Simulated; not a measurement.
**A GaN/AlN heterostructure: alignment and tunnelling**

Aim: the band alignment of GaN/AlN and what a thin layer of the second crystal passes. The lead is GaN zinc blende(111) and the layer set into it AlN zinc blende(111), on a common net of side 3.164 Å (-1.7 % and +1.7 % against typed lattice constants near PBE's). Layer spacings come from each crystal relaxed along the normal on that net, and the joins take bond lengths estimated from both crystals. The first steps treat the bulk crystals alone. r2SCAN has lattice constants of its own, so the true strain differs. A measured valence offset exists (0.60 eV, GaN higher) and is compared at the end.

Main program and level: unnamed code; r2SCAN DFT, plane waves, PAW files, in the first sound run; inputs show where later runs differ.

This is a report of a sequence of runs, with most program output left out.

### Step 1. The structure

The structure is trigonal, space group R3m (No. 160). The conventional cell has a = 3.164 Å, b = 3.164 Å, c = 7.972 Å, α = 90.00°, β = 90.00°, γ = 120.00°. Nearest to Ga lie 4 N at 1.94 to 1.99 Å. Nearest to N lie 4 Ga at 1.94 to 1.99 Å. Farther neighbours and most contacts between anions are not listed.

### Step 2. Relaxing along the normal, strain -0.0166, crystal GaN zinc blende(111)

The crystal is held to the common net and relaxed along the normal.

input.yaml

```yaml
crystal:
  lattice:
    - [3.164, 0.0, 0.0]
    - [-1.582, 2.7401043776, 0.0]
    - [0.0, 0.0, 7.9722831142]
  atoms:
    - { symbol: Ga, position: [0.0, 0.0, 0.0] }
    - { symbol: "N", position: [0.0, 0.0, 0.25] }
    - { symbol: Ga, position: [0.3333333333, 0.6666666667, 0.3333333333] }
    - { symbol: "N", position: [0.3333333333, 0.6666666667, 0.5833333333] }
    - { symbol: Ga, position: [0.6666666667, 0.3333333333, 0.6666666667] }
    - { symbol: "N", position: [0.6666666667, 0.3333333333, 0.9166666667] }
kpoints:
  mp_grid: { grid: [8, 8, 4] }
scf:
  occupations: { method: fixed }
  max_iter: 120
hamiltonian:
  xc: r2scan
output: {}
relax:
  f_tol: 0.01
  max_steps: 40
  cell: { fix: [a, b, angles] }
```

Launch:

```bash
$ dft run input.yaml --threads 4 --pin off --max-ram 16384MiB --backend cpu --events-out ev --progress --plain --runs-dir out
```

Run time: 13 s. Hardware: 4 threads of Arm Neoverse V2, shared host; peak memory 0.51 GiB; 51 s of CPU time.

The steps of the relaxation:

```csv
step,energy less that of the first step (eV),largest force component (eV/Å),pressure (GPa),volume (Å³)
1,0.0000,0.2164,-2.20,69.12
2,-0.0385,0.2057,0.85,67.99
3,-0.0443,0.1027,1.86,67.63
4,-0.0456,0.0014,1.64,67.69
5*,-0.0448,0.0014,1.63,67.69
```

Relaxation steps marked * repeat the geometry before them on a plane-wave basis chosen anew for their cell, so energy and pressure can jump there.

The run keeps the 18 symmetry operations that it works with, so distortions that break them were not tested.

```csv
"conventional cell, symmetrised",before,after,change
a (Å),3.164,3.164,+0.0 %
b (Å),3.164,3.164,+0.0 %
c (Å),7.972,7.808,-2.1 %
volume (Å³/atom),11.52,11.28,-2.1 %
```

The relaxed structure:

```xyz
6
Lattice="3.1640 0.0000 0.0000 -1.5820 2.7401 0.0000 0.0000 0.0000 7.8080" Properties=species:S:1:pos:R:3 pbc="T T T"
Ga    0.0000    0.0000    0.0028
N     0.0000    0.0000    1.9492
Ga    0.0000    1.8267    2.6055
N     0.0000    1.8267    4.5518
Ga    1.5820    0.9134    5.2082
N     1.5820    0.9134    7.1545
```

Numbers from this step:

| Property | Result |
| --- | --- |
| free energy | -12529.1135 eV |
| Fermi energy | 9.609 eV |
| pressure | 1.631 GPa |

The relaxation ends with a largest force component of 0.0014 eV/Å.

### Step 3. The bulk crystal and its band edges, strain -0.0166, crystal GaN zinc blende(111)

The band edges of this cell are searched, off the mesh as well.

input.yaml

```yaml
crystal:
  lattice:
    - [3.164, 0.0, 0.0]
    - [-1.582, 2.7401043776, 0.0]
    - [0.0, 0.0, 7.8079918977]
  atoms:
    - { symbol: Ga, position: [0.0, 0.0, 0.0003617331] }
    - { symbol: "N", position: [0.0, 0.0, 0.2496382669] }
    - { symbol: Ga, position: [0.3333333333, 0.6666666667, 0.3336950664] }
    - { symbol: "N", position: [0.3333333333, 0.6666666667, 0.5829716003] }
    - { symbol: Ga, position: [0.6666666667, 0.3333333333, 0.6670283997] }
    - { symbol: "N", position: [0.6666666667, 0.3333333333, 0.9163049336] }
kpoints:
  mp_grid: { grid: [12, 12, 4] }
  band_path: { path: [VBM, CBM], npoints: 24 }
scf:
  occupations: { method: fixed }
  max_iter: 120
hamiltonian:
  xc: r2scan
output:
  eigenvalues: true
checkpoint:
  write: GaN.run
  compress: false
  write_wavefunctions: false
```

Wall time 12 s (4 threads); peak memory 0.53 GiB.

This step gave:

- free energy: -12529.1141 eV
- gap on the k-mesh: 2.205 eV
- gap on path: 2.205 eV, by band count; negative where bands overlap
- edge places on path: 0, 0 1/A along the path

Levels at VBM (eV): -5.58, -5.58, -0.77, -0.77, -0.77, -0.77, -0.05, 0.00, 0.00, 2.20, 5.13, 5.13.

The searched edges give 2.20 eV, as on the mesh.

### Step 4. Relaxing along the normal, strain 0.0169, crystal AlN zinc blende(111)

System of this step: AlN. Symmetry: R3m, No. 160, trigonal system. The conventional cell has a = 3.164 Å, b = 3.164 Å, c = 7.531 Å, α = 90.00°, β = 90.00°, γ = 120.00°. Nearest to Al lie 4 N at 1.88 to 1.93 Å. Nearest to N lie 4 Al at 1.88 to 1.93 Å. Farther neighbours and most contacts between anions are not listed.

input.yaml

```yaml
crystal:
  lattice:
    - [3.164, 0.0, 0.0]
    - [-1.582, 2.7401043776, 0.0]
    - [0.0, 0.0, 7.5306101583]
  atoms:
    - { symbol: Al, position: [0.0, 0.0, 0.0] }
    - { symbol: "N", position: [0.0, 0.0, 0.25] }
    - { symbol: Al, position: [0.3333333333, 0.6666666667, 0.3333333333] }
    - { symbol: "N", position: [0.3333333333, 0.6666666667, 0.5833333333] }
    - { symbol: Al, position: [0.6666666667, 0.3333333333, 0.6666666667] }
    - { symbol: "N", position: [0.6666666667, 0.3333333333, 0.9166666667] }
kpoints:
  mp_grid: { grid: [8, 8, 4] }
scf:
  occupations: { method: fixed }
  max_iter: 120
hamiltonian:
  xc: r2scan
output: {}
relax:
  f_tol: 0.01
  max_steps: 40
  cell: { fix: [a, b, angles] }
```

It took 6.8 s on 4 threads; peak memory 0.52 GiB.

Step by step:

```csv
step,energy less that of the first step (eV),largest force component (eV/Å),pressure (GPa),volume (Å³)
1,0.0000,0.2510,-8.00,65.29
2,-0.0045,0.1610,-7.49,65.08
3,-0.0069,0.0305,-7.89,65.18
4,-0.0071,0.0005,-7.65,65.10
5*,-0.0071,0.0004,-7.65,65.10
```

Relaxation steps marked * repeat the geometry before them on a plane-wave basis chosen anew for their cell, so energy and pressure can jump there.

The run keeps the 18 symmetry operations that it works with, so distortions that break them were not tested.

```csv
"conventional cell, symmetrised",before,after,change
a (Å),3.164,3.164,+0.0 %
b (Å),3.164,3.164,+0.0 %
c (Å),7.531,7.509,-0.3 %
volume (Å³/atom),10.88,10.85,-0.3 %
```

Final coordinates:

```xyz
6
Lattice="3.1640 0.0000 0.0000 -1.5820 2.7401 0.0000 0.0000 0.0000 7.5091" Properties=species:S:1:pos:R:3 pbc="T T T"
Al    0.0000    0.0000   -0.0096
N     0.0000    0.0000    1.8869
Al    0.0000    1.8267    2.4934
N     0.0000    1.8267    4.3899
Al    1.5820    0.9134    4.9965
N     1.5820    0.9134    6.8929
```

Numbers from this step:

- free energy: -2785.1995 eV
- Fermi energy: 6.454 eV
- pressure: -7.650 GPa

The relaxation ends with a largest force component of 4.0e-4 eV/Å.

### Step 5. Band edges, strain 0.0169, crystal AlN zinc blende(111)

The band edges of the next crystal.

input.yaml

```yaml
crystal:
  lattice:
    - [3.164, 0.0, 0.0]
    - [-1.582, 2.7401043776, 0.0]
    - [0.0, 0.0, 7.50909048]
  atoms:
    - { symbol: Al, position: [0.0, 0.0, -0.0012784909] }
    - { symbol: "N", position: [0.0, 0.0, 0.2512784909] }
    - { symbol: Al, position: [0.3333333333, 0.6666666667, 0.3320548425] }
    - { symbol: "N", position: [0.3333333333, 0.6666666667, 0.5846118242] }
    - { symbol: Al, position: [0.6666666667, 0.3333333333, 0.6653881758] }
    - { symbol: "N", position: [0.6666666667, 0.3333333333, 0.9179451575] }
kpoints:
  mp_grid: { grid: [12, 12, 4] }
  band_path: { path: [VBM, CBM], npoints: 24 }
scf:
  occupations: { method: fixed }
  max_iter: 120
hamiltonian:
  xc: r2scan
output:
  eigenvalues: true
checkpoint:
  write: AlN.run
  compress: false
  write_wavefunctions: false
```

The job ended after 7.8 s (4 threads; peak memory 0.53 GiB; 30 s of CPU time).

Numbers from this step:

* free energy: -2785.1996 eV
* gap on the k-mesh: 3.729 eV
* gap on path: 3.729 eV, by band count; negative where bands overlap
* edge places on path: 0, 1.147 1/A along the path

The electronic bands at the labelled points (eV, zero at the Fermi level (highest filled level under fixed occupations); v1 is the highest filled band, c1 the lowest empty one):

```csv
point,v4,v3,v2,v1,c1,c2,c3
VBM,-0.67,-0.24,-0.24,0.00,4.29,7.05,7.05
halfway,-1.54,-0.76,-0.68,-0.38,5.92,6.61,8.19
CBM,-1.64,-1.64,-1.07,-1.07,3.73,7.56,7.56
```

The searched edges give 3.73 eV, as on the mesh.

### Step 6. Transmission through the layer, stack GaN 14 / AlN 2, barrier thickness 2.52 Å

This step: r2SCAN DFT, plane waves, PAW files; ballistic transmission by layer matching, the first crystal as both leads.

System of this step: GaN (14) / AlN (2). The cell holds 16 atoms: 8 N, 7 Ga and 1 Al. Cell: a = 3.164 Å, b = 3.164 Å, c = 20.802 Å, α = 85.6°, β = 94.4°, γ = 120.0°. Regions: 0: GaN, 14 atoms (7 N and 7 Ga); 1: AlN, 2 atoms (1 N and 1 Al). The structure's axis is c.

The layer is set into the first crystal, whose middle serves as both leads. T(E) is solved over a window about the lead's gap, at the wavevectors (0, 0).

input.yaml

```yaml
crystal:
  lattice:
    - [3.164, 0.0, 0.0]
    - [-1.582, 2.7401043776, 0.0]
    - [-1.582, 0.9133681259, 20.7216779213]
  atoms:
    - { symbol: "N", position: [0.0, 0.0, 0.0] }
    - { symbol: Ga, position: [0.3438909534, 0.6561090466, 0.0316728603] }
    - { symbol: "N", position: [0.3752003413, 0.6247996587, 0.125601024] }
    - { symbol: Ga, position: [0.7190912948, 0.2809087052, 0.1572738843] }
    - { symbol: "N", position: [0.7504006827, 0.2495993173, 0.251202048] }
    - { symbol: Ga, position: [0.0942916361, -0.0942916361, 0.2828749083] }
    - { symbol: "N", position: [0.125601024, -0.125601024, 0.376803072] }
    - { symbol: Ga, position: [0.4694919774, 0.5305080226, 0.4084759323] }
    - { symbol: "N", position: [0.5008013653, 0.4991986347, 0.502404096] }
    - { symbol: Ga, position: [0.8446923188, 0.1553076812, 0.5340769563] }
    - { symbol: "N", position: [0.8760017067, 0.1239982933, 0.62800512] }
    - { symbol: Ga, position: [0.2198926601, -0.2198926601, 0.6596779803] }
    - { symbol: "N", position: [0.251202048, -0.251202048, 0.753606144] }
    - { symbol: Ga, position: [0.5950930014, 0.4049069986, 0.7852790043] }
    - { symbol: "N", position: [0.626081663, 0.373918337, 0.8782449889] }
    - { symbol: Al, position: [0.9691722006, 0.0308277994, 0.9075166017] }
kpoints:
  mp_grid: { grid: [12, 12, 1] }
scf:
  occupations: { method: fixed }
  max_iter: 120
hamiltonian:
  xc: r2scan
output:
  eigenvalues: true
  transmission:
    leads: [[6, 8]]
    kpoints: [[0.0, 0.0]]
    e_range: [-1.5, 4.2]
    de: 0.07
  write_potential: true
  write_density: true
  volumetric_format: npy
```

Wall time 35 s (4 threads); peak memory 1.3 GiB; 2.3 min of CPU time.

A gap read on the k-mesh alone can miss the band edges.

Numbers from this step:

| Item | Value |
| --- | --- |
| free energy | -30162.9916 eV |
| Fermi energy | 9.305 eV |
| gap on the k-mesh | 2.352 eV |
| potential step in the lower lead | 11.3 meV |
| slowest decay in the lead, at its filling level | 0.1519 Å⁻¹ |

One spin. The transmission, mean over the listed wavevectors by energy, zero at the highest filled level on the SCF mesh:

```csv
energy (eV),"transmission, mean over the listed wavevectors"
-1.50,0.849
-1.29,0.848
-1.08,0.846
-0.94,0.878
-0.73,1.09
-0.66,1.10
-0.52,1.08
-0.31,0.962
-0.10,0.663
-0.03,0.293
0.04,0
0.25,0
0.46,0
0.67,0
0.88,0
1.02,0
1.23,0
1.44,0
1.65,0
1.79,0
2.00,0
2.21,0
2.42,0.629
2.63,0.765
2.77,0.806
2.98,0.845
3.19,0.871
3.40,0.889
3.61,0.902
3.75,0.908
3.96,0.914
4.17,0.916
```

Lower lead, k parallel (0, 0); values up to 1.5 1/Å, a degenerate pair printed once or twice; energies at which all values exceed this have no row. Im kz of the slowest decaying states against energy, zero at the highest filled level on the SCF mesh:

```csv
energy (eV),decay 1 (Å⁻¹),decay 2 (Å⁻¹),decay 3 (Å⁻¹),decay 4 (Å⁻¹)
-1.430,0.537,-,-,-
-1.220,0.409,-,-,-
-1.010,0.187,0.187,-,-
-0.800,-,-,-,-
-0.590,-,-,-,-
-0.380,-,-,-,-
-0.170,-,-,-,-
-0.030,-,-,-,-
0.180,0.0819,0.260,-,-
0.390,0.113,0.393,-,-
0.600,0.132,0.479,-,-
0.810,0.144,0.541,1.49,-
1.020,0.151,0.591,1.47,1.49
1.230,0.152,0.630,1.45,1.48
1.370,0.149,0.653,1.43,1.47
1.580,0.141,0.682,1.41,1.46
1.790,0.125,0.707,1.39,1.44
2.000,0.0978,0.728,1.36,1.43
2.210,0.0387,0.745,1.33,1.41
2.420,0.760,1.31,1.40,-
2.630,0.773,1.28,1.39,1.39
2.770,0.780,1.25,1.38,-
2.980,0.790,1.22,1.36,-
3.190,0.797,1.19,1.35,-
3.400,0.803,1.15,1.33,-
3.610,0.808,1.11,1.32,-
3.820,0.812,1.07,1.30,-
4.030,0.814,1.02,1.29,-
```

Lower lead, k parallel (0, 0). Re kz of states that move upwards against energy, zero at the highest filled level on the SCF mesh:

```csv
energy (eV),channel 1 (Å⁻¹),channel 2 (Å⁻¹),channel 3 (Å⁻¹)
-1.50,-0.295,-,-
-1.36,-0.276,-,-
-1.22,-0.257,-,-
-1.01,-0.228,-,-
-0.87,-0.960,-0.960,-0.207
-0.73,-0.801,-0.801,-0.186
-0.59,-0.679,-0.679,-0.163
-0.45,-0.569,-0.569,-0.139
-0.24,-0.404,-0.404,-0.0971
-0.10,-0.275,-0.275,-0.0590
-0.03,-0.190,-0.190,-0.0269
0.04,-,-,-
0.18,-,-,-
0.32,-,-,-
0.46,-,-,-
0.67,-,-,-
0.81,-,-,-
0.95,-,-,-
1.09,-,-,-
1.23,-,-,-
1.44,-,-,-
1.58,-,-,-
1.72,-,-,-
1.86,-,-,-
2.00,-,-,-
2.21,-,-,-
2.35,0.0711,-,-
2.49,0.112,-,-
2.63,0.146,-,-
2.77,0.176,-,-
2.91,0.204,-,-
3.12,0.246,-,-
3.26,0.273,-,-
3.40,0.301,-,-
3.54,0.328,-,-
3.68,0.357,-,-
3.89,0.400,-,-
4.03,0.430,-,-
4.17,0.462,-,-
```

At the listed wavevectors the lead's channels close after -0.03 eV and open again at +2.28 eV (grid energies). At +2.48 eV, 0.2 eV over the upper of these grid energies, the mean transmission is 0.68, and at -0.23 eV it is 0.89. In the worse lead the potential repeats within 11 meV, which the program lets pass.

### Step 7. Transmission through the layer, stack GaN 14 / AlN 4, barrier thickness 5.03 Å

System of this step: GaN (14) / AlN (4). The cell holds 18 atoms: 9 N, 7 Ga and 2 Al. Its edges and angles: a = 3.164 Å, b = 3.164 Å, c = 23.225 Å, α = 90.0°, β = 90.0°, γ = 120.0°. Regions: 0: GaN, 14 atoms (7 N and 7 Ga); 1: AlN, 4 atoms (2 N and 2 Al). The structure's axis is c.

A thicker layer on the same net, with the same lead.

input.yaml

```yaml
crystal:
  lattice:
    - [3.164, 0.0, 0.0]
    - [-1.582, 2.7401043776, 0.0]
    - [0.0, 0.0, 23.2247080813]
  atoms:
    - { symbol: "N", position: [0.0, 0.0, 0.0] }
    - { symbol: Ga, position: [0.3333333333, 0.6666666667, 0.0282593351] }
    - { symbol: "N", position: [0.3333333333, 0.6666666667, 0.1120644426] }
    - { symbol: Ga, position: [0.6666666667, 0.3333333333, 0.1403237777] }
    - { symbol: "N", position: [0.6666666667, 0.3333333333, 0.2241288852] }
    - { symbol: Ga, position: [0.0, 0.0, 0.2523882204] }
    - { symbol: "N", position: [0.0, 0.0, 0.3361933278] }
    - { symbol: Ga, position: [0.3333333333, 0.6666666667, 0.364452663] }
    - { symbol: "N", position: [0.3333333333, 0.6666666667, 0.4482577704] }
    - { symbol: Ga, position: [0.6666666667, 0.3333333333, 0.4765171056] }
    - { symbol: "N", position: [0.6666666667, 0.3333333333, 0.560322213] }
    - { symbol: Ga, position: [0.0, 0.0, 0.5885815482] }
    - { symbol: "N", position: [0.0, 0.0, 0.6723866557] }
    - { symbol: Ga, position: [0.3333333333, 0.6666666667, 0.7006459908] }
    - { symbol: "N", position: [0.3333333333, 0.6666666667, 0.7835926175] }
    - { symbol: Al, position: [0.6666666667, 0.3333333333, 0.8097094983] }
    - { symbol: "N", position: [0.6666666667, 0.3333333333, 0.8913670684] }
    - { symbol: Al, position: [0.0, 0.0, 0.9174839492] }
kpoints:
  mp_grid: { grid: [12, 12, 1] }
scf:
  occupations: { method: fixed }
  max_iter: 120
hamiltonian:
  xc: r2scan
output:
  eigenvalues: true
  transmission:
    leads: [[6, 8]]
    kpoints: [[0.0, 0.0]]
    e_range: [-1.5, 4.2]
    de: 0.07
  write_potential: true
  write_density: true
  volumetric_format: npy
  elf: true
```

Run time: 18 s. Hardware: 4 threads; peak memory 1.2 GiB; 70 s of CPU time.

This step gave:

```
free energy                      : -31091.3918 eV
Fermi energy                     : 9.099 eV
gap on the k-mesh                : 2.410 eV
potential step in the lower lead : 21.9 meV
```

One spin. Table of transmission, mean over the listed wavevectors by energy, zero at the highest filled level on the SCF mesh:

```csv
energy (eV),"transmission, mean over the listed wavevectors"
-1.50,0.675
-1.36,0.656
-1.22,0.637
-1.01,0.608
-0.87,0.594
-0.73,0.576
-0.59,0.542
-0.45,0.496
-0.24,0.384
-0.10,0.223
-0.03,0.0612
0.04,0
0.18,0
0.32,0
0.46,0
0.67,0
0.81,0
0.95,0
1.09,0
1.23,0
1.44,0
1.58,0
1.72,0
1.86,0
2.00,0
2.21,0
2.35,0.161
2.49,0.283
2.63,0.366
2.77,0.431
2.91,0.486
3.12,0.557
3.26,0.599
3.40,0.637
3.54,0.670
3.68,0.699
3.89,0.735
4.03,0.754
4.17,0.768
```

ELF in the ca plane at fractional y = 0.000, with atoms of N and Ga and Al within 0.2 Å of it. It is the smooth field of the valence electrons, not physical close to the nuclei.

Ten even steps from '0' (0.02) to '9' (0.80), each cell a mean:
```
59840000000001200027966972000000001210013985
99620023221012221225899851012321102222123799
54211366421135653212455321246642114664311255
12212587532146886200011221368742125787510011
22212477531136775200232221367642124776410123
86421244421124432214788631124432113443212578
99830001110011210126999961001111001221013898
18840000000001201027923972000000001210104971
```
Columns run along c (16.0 Å, from fractional 0.00 to 0.69 of the cell), rows up along a (3.2 Å). Atoms in or near the plane, at fractional coordinates: N at (0.00, 0.00), Ga at (0.25, 0.00), N at (0.34, 0.00), Ga at (0.59, 0.00), N at (0.67, 0.00).

Valence density in the ca plane at fractional y = 0.000, with atoms of N and Ga and Al within 0.2 Å of it. It is the smooth field of the valence electrons, not physical close to the nuclei.

Values in e/Å³, 5 rows by 16 columns, each cell a mean:
```
 2  0  0  0  0  4  4  2  1  0  0  0  0  6  3  2
 0  0  0  0  0  0  0  0  0  0  0  0  0  0  0  0
 0  0  1  0  0  0  0  0  0  0  1  0  0  0  0  0
 1  0  0  0  0  1  0  1  1  0  0  0  0  1  0  1
 2  0  0  0  0  8  9  2  2  0  0  0  0 12  5  2
```
Columns run along c (16.0 Å, from fractional 0.00 to 0.69 of the cell), rows up along a (3.2 Å). Atoms in or near the plane, at fractional coordinates: N at (0.00, 0.00), Ga at (0.25, 0.00), N at (0.34, 0.00), Ga at (0.59, 0.00), N at (0.67, 0.00).

Electrostatic potential energy in the ca plane at fractional y = 0.000, with atoms of N and Ga and Al within 0.2 Å of it. With pseudopotentials it is smooth inside the atoms' cores, unlike the true potential.

Ten even steps from '0' (-34 eV) to '9' (13 eV), each cell a mean:
```
03899999999998544457400599999999999744446720
68999999999999755579867899999999999865568986
88889999888999988899998888999888899998889999
87789998777999999999997678999877899999999998
87789998778999999999998778999877899999999998
88899999888999876789998889999988999986679998
26999999999998644468623799999999999854457852
01899999999998545457200499999999999744546610
```
Columns run along c (16.0 Å, from fractional 0.00 to 0.69 of the cell; values clipped at the 3rd and 97th percentile), rows up along a (3.2 Å). Atoms in or near the plane, at fractional coordinates: N at (0.00, 0.00), Ga at (0.25, 0.00), N at (0.34, 0.00), Ga at (0.59, 0.00), N at (0.67, 0.00).

At the listed wavevectors the lead's channels close after -0.03 eV and open again at +2.28 eV (grid energies). At +2.48 eV, 0.2 eV over the upper of these grid energies, the mean transmission is 0.28, and at -0.23 eV it is 0.37. In the worse lead the potential repeats within 22 meV, which the program lets pass.

(Part 1 of 3 ends here.)

[Logs are printed without paths, hosts, clocks, repeated set-up lines and the standing remarks that a program may print on its own settings, such as how far it seeks lower states.]

[Hosts, paths, dates, database ids (printed as entryN), source tags and the programs' standing remarks are cut or masked in the printed files.]
